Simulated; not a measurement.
**SiC (F-43m): Ge_C-Bi_Si, q = −2**

Wanted: the geometry of Ge_C-Bi_Si at charge −2 in SiC (F-43m), and the states that it brings. We take a cell of 54 host atoms with 1 C and 1 Si taken out and 1 Ge and 1 Bi put in.

Main program and level: unnamed code; plane-wave PAW DFT, r2SCAN; relaxation and single points of a defect supercell at fixed charge in a uniform background.

### Step 1. Starting point

The cell holds 54 atoms: 26 Si, 26 C, 1 Ge and 1 Bi. Cell: a = 9.242 Å, b = 9.242 Å, c = 9.242 Å, α = 60.0°, β = 60.0°, γ = 60.0°. It derives from SiC (space group F-43m). Nearest the centre at fractional (0.375, 0.375, 0.542): Ge28 at 0.94 Å, Bi29 at 0.94 Å, Si27 at 2.37 Å, Si33 at 2.37 Å, Si45 at 2.37 Å, C12 at 2.37 Å, C24 at 2.37 Å, C30 at 2.37 Å. The cell carries charge −2.

Coordinates:

```xyz
54
Lattice="0.0000 6.5349 6.5349 6.5349 0.0000 6.5349 6.5349 6.5349 0.0000" Properties=species:S:1:pos:R:3 pbc="T T T"
Si    0.0000    0.0000    0.0000
C     1.0891    1.0891    1.0891
Si    2.1783    2.1783    0.0000
C     3.2674    3.2674    1.0891
Si    4.3566    4.3566    0.0000
C     5.4457    5.4457    1.0891
Si    2.1783    0.0000    2.1783
C     3.2674    1.0891    3.2674
Si    4.3566    2.1783    2.1783
C     5.4457    3.2674    3.2674
Si    6.5349    4.3566    2.1783
C     7.6240    5.4457    3.2674
Si    4.3566    0.0000    4.3566
C     5.4457    1.0891    5.4457
Si    6.5349    2.1783    4.3566
C     7.6240    3.2674    5.4457
Si    8.7132    4.3566    4.3566
C     9.8023    5.4457    5.4457
Si    0.0000    2.1783    2.1783
C     1.0891    3.2674    3.2674
Si    2.1783    4.3566    2.1783
C     3.2674    5.4457    3.2674
Si    4.3566    6.5349    2.1783
C     5.4457    7.6240    3.2674
Si    2.1783    2.1783    4.3566
C     3.2674    3.2674    5.4457
Si    4.3566    4.3566    4.3566
Ge    5.4457    5.4457    5.4457
Bi    6.5349    6.5349    4.3566
C     7.6240    7.6240    5.4457
Si    4.3566    2.1783    6.5349
C     5.4457    3.2674    7.6240
Si    6.5349    4.3566    6.5349
C     7.6240    5.4457    7.6240
Si    8.7132    6.5349    6.5349
C     9.8023    7.6240    7.6240
Si    0.0000    4.3566    4.3566
C     1.0891    5.4457    5.4457
Si    2.1783    6.5349    4.3566
C     3.2674    7.6240    5.4457
Si    4.3566    8.7132    4.3566
C     5.4457    9.8023    5.4457
Si    2.1783    4.3566    6.5349
C     3.2674    5.4457    7.6240
Si    4.3566    6.5349    6.5349
C     5.4457    7.6240    7.6240
Si    6.5349    8.7132    6.5349
C     7.6240    9.8023    7.6240
Si    4.3566    4.3566    8.7132
C     5.4457    5.4457    9.8023
Si    6.5349    6.5349    8.7132
C     7.6240    7.6240    9.8023
Si    8.7132    8.7132    8.7132
C     9.8023    9.8023    9.8023
```

Screening for the image-charge correction: ε∞ = 7.06, ε0 = 10.43, computed on the host (DFPT, PBEsol, on the r2SCAN cell), and a cell off the functional's own equilibrium shifts the ionic part.

The cell's shortest repeat is 9.2 Å.

The run is spin-polarised, with the moment locked to 1 μB.

### Step 2. Relaxation, r2SCAN

Random displacements of about 0.05 Å break the site symmetry at the start, so that the relaxation can reach a distorted minimum if there is one. Forces are taken on a 2×2×2 shifted mesh. The cell holds 2 electrons more than the neutral one, with a uniform background that keeps it neutral on the whole. The electron count is odd, so at least one spin is unpaired; this run locks the moment at 1 μB.

qm2_M1.relax/input.yaml

```yaml
crystal:
  lattice:
    - [0.0, 2.17829624, 2.17829624]
    - [2.17829624, 0.0, 2.17829624]
    - [2.17829624, 2.17829624, 0.0]
  atoms:
    - { symbol: Si, position: [0.0, 0.0, 0.0] }
    - { symbol: C, position: [0.25, 0.25, 0.25] }
  supercell: [3, 3, 3]
  defects:
    - { substitution: { at: 27, symbol: Ge } }
    - { substitution: { at: 28, symbol: Bi } }
total_charge: -2
basis:
  ecutwfc: 500
  xc_grid: 2
hamiltonian:
  xc: r2scan
  pseudopotentials: { kind: paw, paw: { folder: soft_1 } }
kpoints:
  mp_grid: { grid: [2, 2, 2], shift: [0.5, 0.5, 0.5] }
magnetization:
  spin_polarized: true
  initial_magnetization: 1
  spin_locking: { lock_magnetization: hard }
scf:
  occupations: { method: fixed }
  max_iter: 80
output:
  forces: true
  charged_corrections:
    epsilon: 7.06
    static_epsilon: 10.43
    defect_position: [0.375, 0.375, 0.541667]
relax:
  f_tol: 0.02
  max_steps: 80
  random_displacement: { amplitude: 0.05, seed: 528 }
checkpoint:
  write: "../qm2_M1.relax.run"
  compress: false
  write_wavefunctions: true
  write_every: 100000
```

Launch:

```sh
dft run input.yaml --threads 4 --pin off --max-ram 7536MiB --backend cpu --events-out ev --progress --plain --runs-dir out
```

Numbers of over 12 decimals in the logs are rounded to 6 here.

Log:

```text
[... repeated set-up lines and file paths are left out, and long positions are rounded to six places ...]
Warning: This run holds its total moment fixed (magnetization.spin_locking.lock_magnetization: hard) and mixes its density by anderson or broyden (scf.mixing.algorithm, typed or taken by auto). [...]
Engine: dft, aarch64-unknown-linux-gnu
Pseudopotentials: kind: paw
Pseudopotential: Si, paw, valence charge 4, recommended cutoff 500 eV (meta_gga), soft_1/Si.paw
Pseudopotential: C, paw, valence charge 4, recommended cutoff 500 eV (meta_gga), soft_1/C.paw
Pseudopotential: Ge, paw, valence charge 14, recommended cutoff 500 eV (meta_gga), soft_1/Ge.paw
Pseudopotential: Bi, paw, valence charge 15, recommended cutoff 500 eV (meta_gga), soft_1/Bi.paw
Functional definition: r2SCAN
  parameter k0 = 0.174
  parameter k1 = 0.065
  parameter a1 = 4.9479
  exchange = r2scan_x(k0 = k0, k1 = k1, a1 = a1)
  correlation = r2scan_c
Crystal: 54 atoms, lattice volume = 558.142 Å³
Basis set: ecut = 500 eV, 14163 PW (Γ), exchange–correlation on 144×144×144 points (8 copies of the dense FFT grid, shifted against one another)
Bands: 174, of which v1, the nominal top of the filled ones, is band 120 counted from 1 (119 counted from 0)
Symmetry: 1 space group operations
k-points: 4 of 8 (time reversal used)
Non-local potential: Si, projectors of the file, l = 0: 2, l = 1: 2, l = 2: 1
Non-local potential: C, projectors of the file, l = 0: 2, l = 1: 2, l = 2: 1
Non-local potential: Ge, projectors of the file, l = 0: 2, l = 1: 2, l = 2: 3, l = 3: 1
Non-local potential: Bi, projectors of the file, l = 0: 2, l = 1: 2, l = 2: 2, l = 3: 1
PAW form: soft (Blöchl's): semilocal exchange-correlation on the pseudo side does not see the compensation charge
PAW frozen core: Si, regenerated for the run's functional (the file was generated under x = pbe(κ = 0.804, μ = 0.219515), c = pbe(β = 0.066725))
PAW frozen core: C, regenerated for the run's functional (the file was generated under x = pbe(κ = 0.804, μ = 0.219515), c = pbe(β = 0.066725))
PAW frozen core: Ge, regenerated for the run's functional (the file was generated under x = pbe(κ = 0.804, μ = 0.219515), c = pbe(β = 0.066725))
PAW frozen core: Bi, regenerated for the run's functional (the file was generated under x = pbe(κ = 0.804, μ = 0.219515), c = pbe(β = 0.066725))
PAW one-centre angular grid: Si, 302 points (default); XC on 160 Gauss nodes
PAW one-centre angular grid: C, 302 points (default); XC on 219 of its mesh's 2255 points in the sphere
PAW one-centre angular grid: Ge, 590 points (default); XC on 160 Gauss nodes
PAW one-centre angular grid: Bi, 590 points (default); XC on 160 Gauss nodes
Initial density: superposition of atomic densities (chi_scale 0.1, normalization cell)
Starting moments: Σ|m| = 1 μB on 54 of 54 sites
Initial wavefunctions: pseudopotential atomic-orbital guess
Functional: x = r2scan, c = r2scan; τ floored in thin density (d = 2e-4 eV/Å³)
SCF iter   1: F=—  HF=-39873.648364 eV  |F-HF|=—  |Δ(HF+E_count)|=         —  Δρ=7.02e-2 (↑6.93e-2 ↓7.02e-2)  dr2=1.35e2  dr2_τ=3.69e0  dr2_m=4.45e-3  M=1.000 μB ∫|m|=1.000 μB  β_m=1.20  ethr=3.10e-3  ⟨swp⟩=6.0  Hψ=5696  notcnv=0  defer=406
preconditioner: auto → Resta (q_TF=auto, 2.369 Å⁻¹)  ε∞=3.9  [insulator: Δε(μ)=0.026 eV  Ē_g=13.691 eV  n_scr=136 (ndim 8)  ℏωp=23.3 eV  f_vac=0.000  ε∞_Penn≈3.9]
spin=Collinear: Resta preconditioning applied to the charge; magnetization (m = ρ↑ − ρ↓) channel mixes plain (no charge-response kernel on spin).
SCF iter   2: F=—  HF=-39848.163853 eV  |F-HF|=—  |Δ(HF+E_count)|=    2.55e1  Δρ=4.12e-2 (↑4.11e-2 ↓4.12e-2)  dr2=4.53e1  dr2_τ=1.74e-1  dr2_m=1.86e-4  M=1.000 μB ∫|m|=1.022 μB  β_m=1.20  ethr=3.10e-3  ⟨swp⟩=3.0  Hψ=2392  notcnv=0  defer=412  κ⁻¹=1.0e0(r=1)
SCF iter   3: F=—  HF=-39839.494746 eV  |F-HF|=—  |Δ(HF+E_count)|=    8.67e0  Δρ=1.55e-2 (↑1.55e-2 ↓1.55e-2)  dr2=3.71e0  dr2_τ=1.62e-2  dr2_m=1.06e-4  M=1.000 μB ∫|m|=1.052 μB  β_m=1.20  ethr=3.10e-3  ⟨swp⟩=3.0  Hψ=2422  notcnv=0  defer=410  κ⁻¹=6.3e-2(r=2)
SCF iter   4: F=—  HF=-39839.778411 eV  |F-HF|=—  |Δ(HF+E_count)|=   2.84e-1  Δρ=1.02e-2 (↑1.02e-2 ↓1.02e-2)  dr2=1.33e0  dr2_τ=6.96e-3  dr2_m=1.83e-5  M=1.000 μB ∫|m|=1.046 μB  β_m=1.20  ethr=1.55e-3  ⟨swp⟩=2.8  Hψ=2083  notcnv=0  defer=417  κ⁻¹=3.6e-3(r=3)
SCF iter   5: F=—  HF=-39839.999988 eV  |F-HF|=—  |Δ(HF+E_count)|=   2.22e-1  Δρ=1.27e-3 (↑1.22e-3 ↓1.27e-3)  dr2=2.55e-2  dr2_τ=8.34e-4  dr2_m=6.83e-5  M=1.000 μB ∫|m|=1.038 μB  β_m=1.20  ethr=5.57e-4  ⟨swp⟩=2.2  Hψ=1901  notcnv=0  defer=417  κ⁻¹=1.5e-4(r=4)
SCF iter   6: F=—  HF=-39840.000899 eV  |F-HF|=—  |Δ(HF+E_count)|=   9.11e-4  Δρ=8.28e-4 (↑8.28e-4 ↓8.19e-4)  dr2=1.09e-2  dr2_τ=6.19e-5  dr2_m=4.69e-6  M=1.000 μB ∫|m|=1.038 μB  β_m=1.20  ethr=1.06e-5  ⟨swp⟩=3.0  Hψ=1986  notcnv=0  defer=420  κ⁻¹=6.1e-5(r=5)
SCF iter   7: F=—  HF=-39840.001881 eV  |F-HF|=—  |Δ(HF+E_count)|=   9.82e-4  Δρ=3.12e-4 (↑3.09e-4 ↓3.12e-4)  dr2=1.41e-3  dr2_τ=1.15e-5  dr2_m=5.51e-6  M=1.000 μB ∫|m|=1.039 μB  β_m=1.20  ethr=4.55e-6  ⟨swp⟩=2.9  Hψ=1981  notcnv=0  defer=420  κ⁻¹=1.1e-5(r=6)
SCF iter   8: F=—  HF=-39840.002013 eV  |F-HF|=—  |Δ(HF+E_count)|=   1.32e-4  Δρ=1.71e-4 (↑1.71e-4 ↓1.69e-4)  dr2=4.88e-4  dr2_τ=3.17e-6  dr2_m=1.65e-6  M=1.000 μB ∫|m|=1.039 μB  β_m=1.20  ethr=5.91e-7  ⟨swp⟩=2.0  Hψ=2360  notcnv=0  defer=420  κ⁻¹=2.9e-6(r=7)
SCF iter   9: F=—  HF=-39840.002207 eV  |F-HF|=—  |Δ(HF+E_count)|=   1.94e-4  Δρ=6.58e-5 (↑6.58e-5 ↓6.07e-5)  dr2=5.50e-5  dr2_τ=2.28e-7  dr2_m=4.72e-7  M=1.000 μB ∫|m|=1.038 μB  β_m=1.20  ethr=2.04e-7  ⟨swp⟩=2.0  Hψ=1954  notcnv=0  defer=420  κ⁻¹=2.8e-7(r=8)
SCF iter  10: F=—  HF=-39840.002225 eV  |F-HF|=—  |Δ(HF+E_count)|=   1.86e-5  Δρ=2.92e-5 (↑2.42e-5 ↓2.92e-5)  dr2=9.76e-6  dr2_τ=5.58e-8  dr2_m=1.96e-7  M=1.000 μB ∫|m|=1.038 μB  β_m=1.20  ethr=4.18e-9  ⟨swp⟩=5.5  Hψ=4591  notcnv=0  κ⁻¹=2.5e-7(r=8)
SCF iter  11: F=-39840.002226 eV  HF=-39840.002226 eV  |F-HF|=7.07e-7  |Δ(HF+E_count)|=   1.03e-6  Δρ=9.67e-6 (↑9.67e-6 ↓9.15e-6)  dr2=1.47e-6  dr2_τ=7.72e-9  dr2_m=1.91e-8  M=1.000 μB ∫|m|=1.038 μB  ethr=4.08e-9  ⟨swp⟩=4.0  Hψ=4031  notcnv=0
SCF 1 converged in 11 iterations: F = -39840.002226 eV  dr2 = 1.47e-6
  greatest PAW one-centre occupation: 0.999 electrons in one spin orbital (limit 2), on the Ge atom at site 27 (counted from 0), in its partial waves of l = 2
relax step   1: F+E_penalty+E_count = -39840.00222555 eV  Δ(F+E_penalty+E_count) = +0.000e0 eV  max|allowed force component| = 1.063e1 eV/Å  Δτ_max = 0.0000 Å  (11 SCF iters, dr2 threshold 1.00e-5 eV, accepted)
[...]
SCF iter   3: F=—  HF=-39853.775374 eV  |F-HF|=—  |Δ(HF+E_count)|=   1.33e-5  Δρ=4.49e-5 (↑4.39e-5 ↓4.49e-5)  dr2=3.96e-5  dr2_τ=5.76e-8  dr2_m=7.60e-8  M=1.000 μB ∫|m|=1.056 μB  β_m=1.20  ethr=7.07e-8  ⟨swp⟩=2.0  Hψ=1923  notcnv=0  defer=385  κ⁻¹=2.2e-1(r=2)
SCF iter   4: F=—  HF=-39853.775144 eV  |F-HF|=—  |Δ(HF+E_count)|=   2.30e-4  Δρ=2.02e-5 (↑1.82e-5 ↓2.02e-5)  dr2=7.97e-6  dr2_τ=1.53e-8  dr2_m=1.02e-7  M=1.000 μB ∫|m|=1.056 μB  β_m=1.20  ethr=1.66e-8  ⟨swp⟩=2.0  Hψ=1963  notcnv=0  defer=385  κ⁻¹=1.5e-2(r=3)
SCF iter   5: F=—  HF=-39853.775148 eV  |F-HF|=—  |Δ(HF+E_count)|=   4.49e-6  Δρ=8.77e-6 (↑6.83e-6 ↓8.77e-6)  dr2=9.05e-7  dr2_τ=1.95e-9  dr2_m=1.97e-8  M=1.000 μB ∫|m|=1.056 μB  β_m=1.20  ethr=3.34e-9  ⟨swp⟩=2.8  Hψ=1929  notcnv=0  defer=385  κ⁻¹=1.7e-3(r=4)
SCF iter   6: F=—  HF=-39853.775149 eV  |F-HF|=—  |Δ(HF+E_count)|=   3.50e-7  Δρ=5.27e-6 (↑5.27e-6 ↓4.04e-6)  dr2=3.29e-7  dr2_τ=6.77e-10  dr2_m=5.28e-9  M=1.000 μB ∫|m|=1.056 μB  β_m=1.20  ethr=3.79e-10  ⟨swp⟩=2.0  Hψ=1697  notcnv=0  defer=385  κ⁻¹=1.0e-3(r=5)
SCF iter   7: F=—  HF=-39853.775149 eV  |F-HF|=—  |Δ(HF+E_count)|=   1.80e-7  Δρ=1.49e-6 (↑1.49e-6 ↓1.42e-6)  dr2=3.65e-8  dr2_τ=1.54e-10  dr2_m=1.12e-9  M=1.000 μB ∫|m|=1.056 μB  β_m=1.20  ethr=4.18e-11  ⟨swp⟩=3.0  Hψ=4291  notcnv=0  κ⁻¹=1.2e-4(r=6)
SCF iter   8: F=-39853.775149 eV  HF=-39853.775149 eV  |F-HF|=1.02e-8  |Δ(HF+E_count)|=   3.04e-8  Δρ=9.11e-7 (↑9.11e-7 ↓8.96e-7)  dr2=1.36e-8  dr2_τ=3.56e-11  dr2_m=4.49e-11  M=1.000 μB ∫|m|=1.056 μB  ethr=1.53e-11  ⟨swp⟩=4.0  Hψ=3245  notcnv=0
SCF 11 converged in 8 iterations: F = -39853.775149 eV  dr2 = 1.36e-8
relax step  11: F+E_penalty+E_count = -39853.77514878 eV  Δ(F+E_penalty+E_count) = -2.112e-4 eV  max|allowed force component| = 5.432e-3 eV/Å  Δτ_max = 0.0041 Å  (8 SCF iters, accepted)
NSCF: frozen V_eff on 4 k-points
the band table was solved once a step of the walk had ended and its energy, with any forces and stress, was formed, with the checks that follow a solve (7821 applications of the Hamiltonian). They found nothing against the state; [...]
iter 1 solved again at ethr=5.68e-12 eV; its pass at ethr=3.10e-3 eV (dr2=1.36e-8 eV) is discarded
SCF iter   1: F=—  HF=-39853.775149 eV  |F-HF|=—  |Δ(HF+E_count)|=         —  Δρ=9.11e-7 (↑9.11e-7 ↓8.96e-7)  dr2=1.35e-8  dr2_τ=3.56e-11  dr2_m=4.47e-11  M=1.000 μB ∫|m|=1.056 μB  β_m=1.20  ethr=5.68e-12  ⟨swp⟩=1.0  Hψ=3896  notcnv=0
SCF iter   2: F=-39853.775149 eV  HF=-39853.775149 eV  |F-HF|=7.09e-9  |Δ(HF+E_count)|=   5.49e-9  Δρ=7.18e-7 (↑7.18e-7 ↓6.92e-7)  dr2=8.12e-9  dr2_τ=1.75e-11  dr2_m=4.09e-12  M=1.000 μB ∫|m|=1.056 μB  ethr=5.67e-12  ⟨swp⟩=2.5  Hψ=2385  notcnv=0
SCF 12 converged in 2 iterations: F = -39853.775149 eV  dr2 = 8.12e-9
NSCF: frozen V_eff on 4 k-points
the band table was solved once a step of the walk had ended and its energy, with any forces and stress, was formed, with the checks that follow a solve (5075 applications of the Hamiltonian). They found nothing against the state; [...]
SCF converged after 2 iterations
Stability not checked: this state was not tested for a lower state beside it, because the mixer in use, unlike msr1, does not test its closes by its own steps (another_mixer; see scf.mixing.algorithm and scf.lower_state_search)
Magnetization: 1.0000 μB (120.0000 up, 119.0000 down)
Absolute magnetization: 1.0568 μB (∫|ρ↑−ρ↓|, with the PAW one-centre terms)
Spin contamination: 0.0270 ħ² per cell (⟨S²⟩ above its minimum at these occupations)
Per-site moments (μB) at R_I (Å): [(0.00292544, 0.777503), (0.00142355, 0.778320), (0.00511599, 0.761946), [... 51 left out ...]
Free energy (F): -39853.775149 eV
Harris-Foulkes:  -39853.775149 eV  (|F-HF|=7.09e-9)
Internal energy: -39853.775149 eV  (E = F + TS)
E sigma→0 (E₀):  -39853.775149 eV
Fermi energy:    12.947175 (↑ 13.039177, ↓ 12.548935) eV
--- Per-component energies (eV) ---
  E_band       = 606.026538
  E_kinetic    = 3917.737201
  E_local      = -6640.800879  (includes V_loc(G=0)·N_el)
  E_nonlocal   = 1788.602153
  E_hartree    = 2784.421908
  E_xc         = -2883.764359
  E_vxc        = -3329.745323  (∫ρ·V_xc dr)
  E_paw        = -28839.296755  (= ΣΔE_a)
  E_vpaw       = -857.032678  (= ΣTr[D̂ρ^β])
  E_aug_tail   = 0.000519  (compensation charges beyond the density's cutoff)
  E_vtau       = 158.422146  (kinetic-family band-sum trace: ∫τ·v_τ [+ j·A + Jᵃ·Aᵃ] dr)
  E_ewald      = -9977.833156
  E_core_change = -2.841781  (= ΣΔE_core)
  E_smearing   = -0.000000  (= −TS)
  E_closure    = -0.000000  (closes the sum)
  E_deformation_potential = -37.806929  (in the stress; not in F)
  Σ components = -39853.775149   (vs F -39853.775149, Δ=0.00e0)
--- Forces (eV/Å), atoms counted from 1 ---
  atom   1  Si     0.00034013     0.00160738     0.00229030
  atom   2  C     -0.00046682     0.00055551    -0.00291958
  [... 9 atoms left out ...]
  atom  12  C     -0.00010283    -0.00016666     0.00207905
  [... 9 atoms left out ...]
  atom  22  C     -0.00014176    -0.00110456     0.00238784
  [... 1 atom left out ...]
  atom  24  C      0.00026826    -0.00039128     0.00245895
  [... 2 atoms left out ...]
  atom  27  Si    -0.00198950     0.00098821     0.00260111
  atom  28  Ge    -0.00441555    -0.00045153    -0.00201438
  atom  29  Bi    -0.00189753     0.00056273     0.00365568
  atom  30  C     -0.00054647    -0.00130817    -0.00014836
  [... 2 atoms left out ...]
  atom  33  Si     0.00304943    -0.00120539     0.00486451
  [... 7 atoms left out ...]
  atom  41  Si    -0.00000646    -0.00127700    -0.00336061
  [... 3 atoms left out ...]
  atom  45  Si    -0.00313346     0.00182417     0.00102202
  [... 9 atoms left out ...]
  max |Σ_I F_I| component: 3.21e-3 eV/Å
--- Charged-cell corrections in eV (Makov–Payne, q = -2.000 e, ε = 10.430) ---
  F (periodic)     = -39853.775149  (uncorrected; the corrections below are reported, never added to it)
  E_corr1          = +0.968625  (monopole, q²α_M/2εL)
  F Makov-Payne    = -39852.806524  (F + E_corr1; no measured alignment; for a localised charge, not one spread in a band: unchecked)
  no potential alignment in this run, which stands beside a crystal: run the host's input off dft write-host-input, and read the two finished runs by dft place-levels (neither reads a slab, a wire or a sheet, whose cell leaves a vacuum)
--- Band table (eV; the first three rows and the last of 8) ---
  k-point 0 ↑: bands = ["-13.4400", "-13.1425", "-13.1355", "-13.0177", [... 166 left out ...] "18.8703", "19.0288", "19.0765", "19.1367"]
  k-point 1 ↑: bands = ["-13.4400", "-13.1425", "-13.1356", "-13.0177", [... 166 left out ...] "18.7927", "18.8098", "18.8835", "19.0190"]
  [... further k-points left out ...]
--- Relaxed structure (11 steps of the walk, 9 accepted, 0 SCFs on fresh bases) ---
  F+E_penalty+E_count = -39853.77514878 eV   max|allowed force component| = 5.432e-3 eV/Å
  atoms:
    - { symbol: Si, position: [-0.000808, -3.7627970274981166e-5, 0.001069] }
    - { symbol: C, position: [0.083655, 0.084487, 0.082119] }
    [... 9 atoms left out ...]
    - { symbol: C, position: [0.048968, 0.428508, 0.761987] }
    [... 9 atoms left out ...]
    - { symbol: C, position: [0.418797, 0.072770, 0.421005] }
    [... 1 atom left out ...]
    - { symbol: C, position: [0.427515, 0.050502, 0.761514] }
    [... 2 atoms left out ...]
    - { symbol: Si, position: [0.310668, 0.312043, 0.316472] }
    - { symbol: Ge, position: [0.428182, 0.426972, 0.366831] }
    - { symbol: Bi, position: [0.329214, 0.331018, 0.680734] }
    - { symbol: C, position: [0.426859, 0.428098, 0.765575] }
    [... 2 atoms left out ...]
    - { symbol: Si, position: [0.318647, 0.705969, 0.324211] }
    [... 7 atoms left out ...]
    - { symbol: Si, position: [0.671752, -0.005126, 0.667803] }
    [... 3 atoms left out ...]
    - { symbol: Si, position: [0.707720, 0.319111, 0.322977] }
    [... 9 atoms left out ...]
```

Run time: 11 min. Hardware: 4 threads of Arm Neoverse V2, shared host; peak memory 3.5 GiB; 44 min of CPU time.

Relaxation path:

| step | energy less that of the first step (eV) | largest force component (eV/Å) |
| --- | --- | --- |
| 1 | 0.0000 | 10.6340 |
| 2 | -10.2696 | 4.6808 |
| 3 | -13.5132 | 0.8046 |
| 4 | -13.6237 | 0.8268 |
| 5 | -13.7384 | 0.3957 |
| 6 | -13.6114 | 0.6045 |
| 7 | -13.7690 | 0.1168 |
| 8 | -13.7720 | 0.0373 |
| 9 | -13.7727 | 0.0206 |
| 10 | -13.7726 | 0.0299 |
| 11 | -13.7729 | 0.0054 |

Relaxation steps 6, 10 were tried and not accepted.

The atoms that moved most (Å, from the sites as typed, ahead of the random displacement, the mean shift of all atoms taken out):

| atom | dx | dy | dz | length |
| --- | --- | --- | --- | --- |
| Si27 | -0.255 | -0.256 | -0.286 | 0.461 |
| Ge28 | -0.264 | -0.248 | 0.143 | 0.390 |
| Si45 | -0.166 | 0.203 | 0.176 | 0.316 |
| Si33 | 0.191 | -0.154 | 0.162 | 0.294 |
| C30 | 0.171 | 0.170 | 0.142 | 0.280 |
| C12 | 0.150 | -0.144 | -0.146 | 0.254 |
| C24 | -0.145 | 0.148 | -0.143 | 0.252 |
| Bi29 | 0.071 | 0.067 | -0.041 | 0.106 |

The largest force component ends at 0.0054 eV/Å, within the tolerance of 0.02 eV/Å. The energy fell by 13.77 eV, counted from the randomly displaced start.

Neighbours of the ideal centre at the end:

| atom | distance (Å) |
| --- | --- |
| Bi29 | 1.050 |
| Ge28 | 1.322 |
| C24 | 2.607 |
| C12 | 2.617 |
| Si33 | 2.641 |
| C30 | 2.645 |
| Si45 | 2.655 |
| Si27 | 2.796 |

[end of part 1 of 2]

[Logs are printed without paths, hosts, clocks, repeated set-up lines and the standing remarks that a program may print on its own settings, such as how far it seeks lower states.]

[Hosts, paths, dates, database ids (printed as entryN), source tags and the programs' standing remarks are cut or masked in the printed files.]

[A defect's name tells the site on which it was built; relaxed atoms can leave that site.]

[For some hosts the program warned that the k-mesh of the response run may be too coarse for force constants and the static dielectric constant; such warnings are not shown here.]
